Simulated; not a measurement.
# (MgO)1(TiC)3 [001] superlattice, started as rocksalt type: phonon inputs changed, part 2 of 2

Which inputs matter for the phonons of (MgO)1(TiC)3 [001] superlattice, started as rocksalt type, and which break the run?

DFT PBE, scalar-relativistic, plane waves, PAW.

So far. Step 2 (Linear response at the zone centre): Before it was imposed, the acoustic sum rule was missed by 6.8e-4 eV/Å². Small misses are needed for a sound result but don't prove that mesh and cutoff are converged. The lowest optical mode is real, 190 cm⁻¹.

The structure was built from a prototype and need not be the compound's stable phase.

## (4) Test: a typed displacement of 0.002 Å

The change under test: a typed displacement of 0.002 Å. A short step drowns in force noise and a long one picks up anharmonic terms. Against the base run the input also has finite displacements, to which this key belongs, in place of linear response, in the unit cell.

input.yaml

```yaml
crystal:
  lattice:
    - [2.1481861133, 2.1481861133, 0.0]
    - [-2.1481861133, 2.1481861133, 0.0]
    - [0.0, 0.0, 8.8595034525]
  atoms:
    - { symbol: C, position: [0.0, 0.0, 0.2551637862] }
    - { symbol: C, position: [0.5, 0.5, 0.5] }
    - { symbol: C, position: [0.0, 0.0, 0.7448362138] }
    - { symbol: Mg, position: [0.0, 0.0, 0.0] }
    - { symbol: O, position: [0.5, 0.5, 0.0] }
    - { symbol: Ti, position: [0.5, 0.5, 0.2563173464] }
    - { symbol: Ti, position: [0.0, 0.0, 0.5] }
    - { symbol: Ti, position: [0.5, 0.5, 0.7436826536] }
kpoints:
  mp_grid: { grid: [12, 12, 4] }
hamiltonian:
  xc: pbe
scf:
  occupations: { method: methfessel_paxton, width: 0.15 }
output:
  eigenvalues: true
phonons:
  method: fd
  supercell: [1, 1, 1]
  amplitude: 0.002
```

The run is started by

```bash
> dft run input.yaml --threads 8 --pin off --max-ram 14336MiB --backend cpu --events-out ev --progress --plain --runs-dir out
```

Numbers of over 12 decimals in the logs are rounded to 6 here.

Output:

```text
[...]
Crystal: 8 atoms, lattice volume = 81.768 Å³
Basis set: ecut = 420 eV, 1589 PW (Γ), exchange–correlation on 48×48×120 points (8 copies of the dense FFT grid, shifted against one another)
Bands: 40, of which v1, the nominal top of the filled ones, is band 32 counted from 1 (31 counted from 0)
Symmetry: 16 space group operations
k-points: 84 of 576
[...]
SCF iter   1: F=—  HF=-10749.910116 eV  |F-HF|=—  |Δ(HF+E_count)|=         —  Δρ=4.08e-3  dr2=1.51e-2  ethr=1.77e-3  ⟨swp⟩=4.7  Hψ=12325  notcnv=0
[...]
SCF iter  12: F=-10749.907369 eV  HF=-10749.907369 eV  |F-HF|=1.82e-12  |Δ(HF+E_count)|=  9.09e-12  S|Δr|=    0.00e0  Δρ=4.68e-8  dr2=2.89e-12  ethr=1.00e-12  ⟨swp⟩=4.0  Hψ=10777  notcnv=0
SCF 1 converged in 12 iterations: F = -10749.907369 eV  dr2 = 2.89e-12
[...]
Symmetry: 2 space group operations
k-points: 164 of 576 (time reversal used)
[...]
iter 1 solved again at ethr=4.18e-8 eV; its pass at ethr=3.10e-3 eV (dr2=2.68e-5 eV) is discarded
[...]
SCF iter   9: F=-10749.907355 eV  HF=-10749.907355 eV  |F-HF|=0.00e0  |Δ(HF+E_count)|=  3.64e-12  S|Δr|=    0.00e0  Δρ=2.02e-8  dr2=3.03e-13  ethr=1.00e-12  ⟨swp⟩=5.0  Hψ=26338  notcnv=0
SCF 2 converged in 9 iterations: F = -10749.907355 eV  dr2 = 3.03e-13
[...]
SCF iter   9: F=-10749.907343 eV  HF=-10749.907343 eV  |F-HF|=0.00e0  |Δ(HF+E_count)|=  1.82e-12  S|Δr|=    0.00e0  Δρ=3.01e-8  dr2=1.14e-12  ethr=1.00e-12  ⟨swp⟩=5.1  Hψ=26216  notcnv=0
SCF 3 converged in 9 iterations: F = -10749.907343 eV  dr2 = 1.14e-12
[...]
SCF iter   9: F=-10749.907355 eV  HF=-10749.907355 eV  |F-HF|=0.00e0  |Δ(HF+E_count)|=    0.00e0  S|Δr|=    0.00e0  Δρ=2.75e-8  dr2=8.75e-13  ethr=1.00e-12  ⟨swp⟩=5.1  Hψ=26282  notcnv=0
SCF 4 converged in 9 iterations: F = -10749.907355 eV  dr2 = 8.75e-13
[...]
SCF iter   9: F=-10749.907344 eV  HF=-10749.907344 eV  |F-HF|=0.00e0  |Δ(HF+E_count)|=  1.82e-12  S|Δr|=    0.00e0  Δρ=2.48e-8  dr2=1.06e-12  ethr=1.00e-12  ⟨swp⟩=5.1  Hψ=26489  notcnv=0
SCF 5 converged in 9 iterations: F = -10749.907344 eV  dr2 = 1.06e-12
[...]
SCF iter  10: F=-10749.907346 eV  HF=-10749.907346 eV  |F-HF|=3.64e-12  |Δ(HF+E_count)|=    0.00e0  S|Δr|=    0.00e0  Δρ=3.01e-8  dr2=2.41e-12  ethr=1.00e-12  ⟨swp⟩=5.2  Hψ=26492  notcnv=0
SCF 6 converged in 10 iterations: F = -10749.907346 eV  dr2 = 2.41e-12
[...]
SCF iter   9: F=-10749.907346 eV  HF=-10749.907346 eV  |F-HF|=1.82e-12  |Δ(HF+E_count)|=  1.09e-11  S|Δr|=    0.00e0  Δρ=4.51e-8  dr2=1.64e-12  ethr=1.00e-12  ⟨swp⟩=4.1  Hψ=28016  notcnv=0
SCF 7 converged in 9 iterations: F = -10749.907346 eV  dr2 = 1.64e-12
[...]
SCF iter  10: F=-10749.907345 eV  HF=-10749.907345 eV  |F-HF|=1.82e-12  |Δ(HF+E_count)|=  1.82e-12  S|Δr|=    0.00e0  Δρ=2.01e-8  dr2=3.86e-13  ethr=1.00e-12  ⟨swp⟩=5.1  Hψ=26952  notcnv=0
SCF 8 converged in 10 iterations: F = -10749.907345 eV  dr2 = 3.86e-13
[...]
SCF iter   9: F=-10749.907346 eV  HF=-10749.907346 eV  |F-HF|=1.82e-12  |Δ(HF+E_count)|=  3.64e-12  S|Δr|=    0.00e0  Δρ=7.16e-8  dr2=2.69e-12  ethr=1.00e-12  ⟨swp⟩=5.0  Hψ=24934  notcnv=0
SCF 9 converged in 9 iterations: F = -10749.907346 eV  dr2 = 2.69e-12
SCF converged after 12 iterations
[...]
Free energy (F): -10749.907369 eV
[...]
Internal energy: -10749.908006 eV  (E = F + TS)
E sigma→0 (E₀):  -10749.907528 eV
Entropy (-TS):   0.000637 eV (0.080 meV/atom)
Fermi energy:    13.159565 eV
[...]
--- Forces (eV/Å), atoms counted from 1 ---
  atom   1  C      0.00000000     0.00000000     0.00006873
  atom   2  C     -0.00000000    -0.00000000     0.00000000
  atom   3  C      0.00000000     0.00000000    -0.00006873
  atom   4  Mg    -0.00000000    -0.00000000     0.00000000
  atom   5  O     -0.00000000    -0.00000000     0.00000000
  atom   6  Ti     0.00000000     0.00000000    -0.00020115
  atom   7  Ti    -0.00000000    -0.00000000     0.00000000
  atom   8  Ti     0.00000000     0.00000000     0.00020115
  max |Σ_I F_I| component: 4.44e-30 eV/Å
--- Band table (eV; the first three rows and the last of 84) ---
  k-point 0: bands = [... 28 lower, 13.1474, 13.3221, 13.3221, 13.4803, 13.6163, 14.5613, 14.5613, 14.8274, ... 4 higher]
  k-point 1: bands = [... 28 lower, 13.1395, 13.1395, 13.3247, 13.3247, 13.4940, 14.4359, 14.4359, 15.0114, ... 4 higher]
  k-point 2: bands = [... 28 lower, 13.1315, 13.1315, 13.3268, 13.3268, 13.5073, 14.3630, 14.3630, 15.1449, ... 4 higher]
  k-point 83: bands = [... 28 lower, 11.5192, 11.8556, 11.8556, 12.5455, 13.4012, 13.4012, 15.0953, 15.0953, ... 4 higher]
--- Phonons: 8 displaced members + reference (amplitude 0.002 Å, Σ member SCF iterations 74) ---
  symmetry images taken by strict's conditions (phonons.symmetry_images: auto; settled by no image being taken that strict refuses)
  ASR residual: 1.208e-3 → 0.000e0 eV/Å²; symmetrization residual: 5.831e-4 eV/Å²
  largest component of a force at the reference: 2.0e-4 eV/Å
[...]
density of states and harmonic sums: on the 20×20×7 q-mesh, interpolated from the force constants of a 1×1×1 supercell (no non-analytic term)
  largest difference from the sums on the solved wave vectors: F 3.08e-1 eV, S 5.67e-4 and C_V 2.58e-4 eV/K
  zero-point energy: 0.535327 eV/cell   skipped modes (ω ≤ 0): 3   left out of the sums: 4.46e-5 of the cell's modes: C_V's classical limit lies that fraction below 3 k_B per atom; for a crystal, a wire or a layer, F and S can be off by more, and a phonons.interpolated_qmesh denser along its periods is the remedy for the sampling
```

The job ended after 34 s (8 threads of Intel Xeon Platinum 8488C (Sapphire Rapids), shared host; peak memory 0.9 GiB; 4.3 min of CPU time).

Numbers from this step:

```
sum-rule residual before enforcement : 0.001208 eV/Å²
```

Patterns of degenerate modes are one choice out of their space. The modes at Γ (shares of kinetic energy by element, %):

```
mode  frequency (cm⁻¹)  symmetry  C %  Mg %  O %  Ti %
   1               0.0  acoustic   16    11    7    65
   2               0.0  acoustic   16    11    7    65
   3               0.0  acoustic   16    11    7    65
   4             190.5        Eg   12     0    0    88
   5             190.5        Eg   12     0    0    88
   6             191.9        Eu    2    56   15    27
   7             191.9        Eu    2    56   15    27
   8             216.4       A2u    4    10   60    26
   9             256.9       A1g    9     0    0    91
  10             259.9        Eu    2    12    0    86
  11             259.9        Eu    2    12    0    86
  12             317.6       A2u    4    14    0    83
  13             372.3        Eu    2    22   72     4
  14             372.3        Eu    2    22   72     4
  15             388.6       A2u    4    64   17    15
  16             480.8        Eu   84     0    5    11
  17             480.8        Eu   84     0    5    11
  18             500.1        Eg   88     0    0    12
  19             500.1        Eg   88     0    0    12
  20             522.6        Eu   93     0    0     7
  21             522.6        Eu   93     0    0     7
  22             590.7       A2u   85     1   10     4
  23             622.5       A2u   87     1    5     7
  24             646.7       A1g   91     0    0     9
```

With finite displacements and a typed displacement of 0.002 Å in place of linear response, the modes at Γ move by less than 0.1 cm⁻¹.

## (5) What came out

* highest optical mode at the zone centre (no LO-TO term), base: 647 cm⁻¹
* lowest optical zone-centre mode, base: 190 cm⁻¹
* highest optical mode at the zone centre (no LO-TO term), a typed displacement of 0.002 Å: 647 cm⁻¹
* lowest optical zone-centre mode, a typed displacement of 0.002 Å: 190 cm⁻¹

What this shows: With Anderson mixing at beta 1.5 the run was refused at the start: mixing far too strong. With finite displacements and a typed displacement of 0.002 Å in place of linear response, the modes at Γ move by less than 0.1 cm⁻¹. With no gap, or one that is small against the smearing, the frequencies hang on the k mesh and the smearing, most of all near Kohn anomalies. The starting cell was built on a prototype and not taken from a measurement, so the phase need not exist. These are harmonic frequencies at zero temperature: anharmonic shifts, linewidths and thermal expansion are left out.

[Logs are printed without paths, hosts, clocks, repeated set-up lines and the standing remarks that a program may print on its own settings, such as how far it seeks lower states.]

[Hosts, paths, dates, database ids (printed as entryN), source tags and the programs' standing remarks are cut or masked in the printed files.]
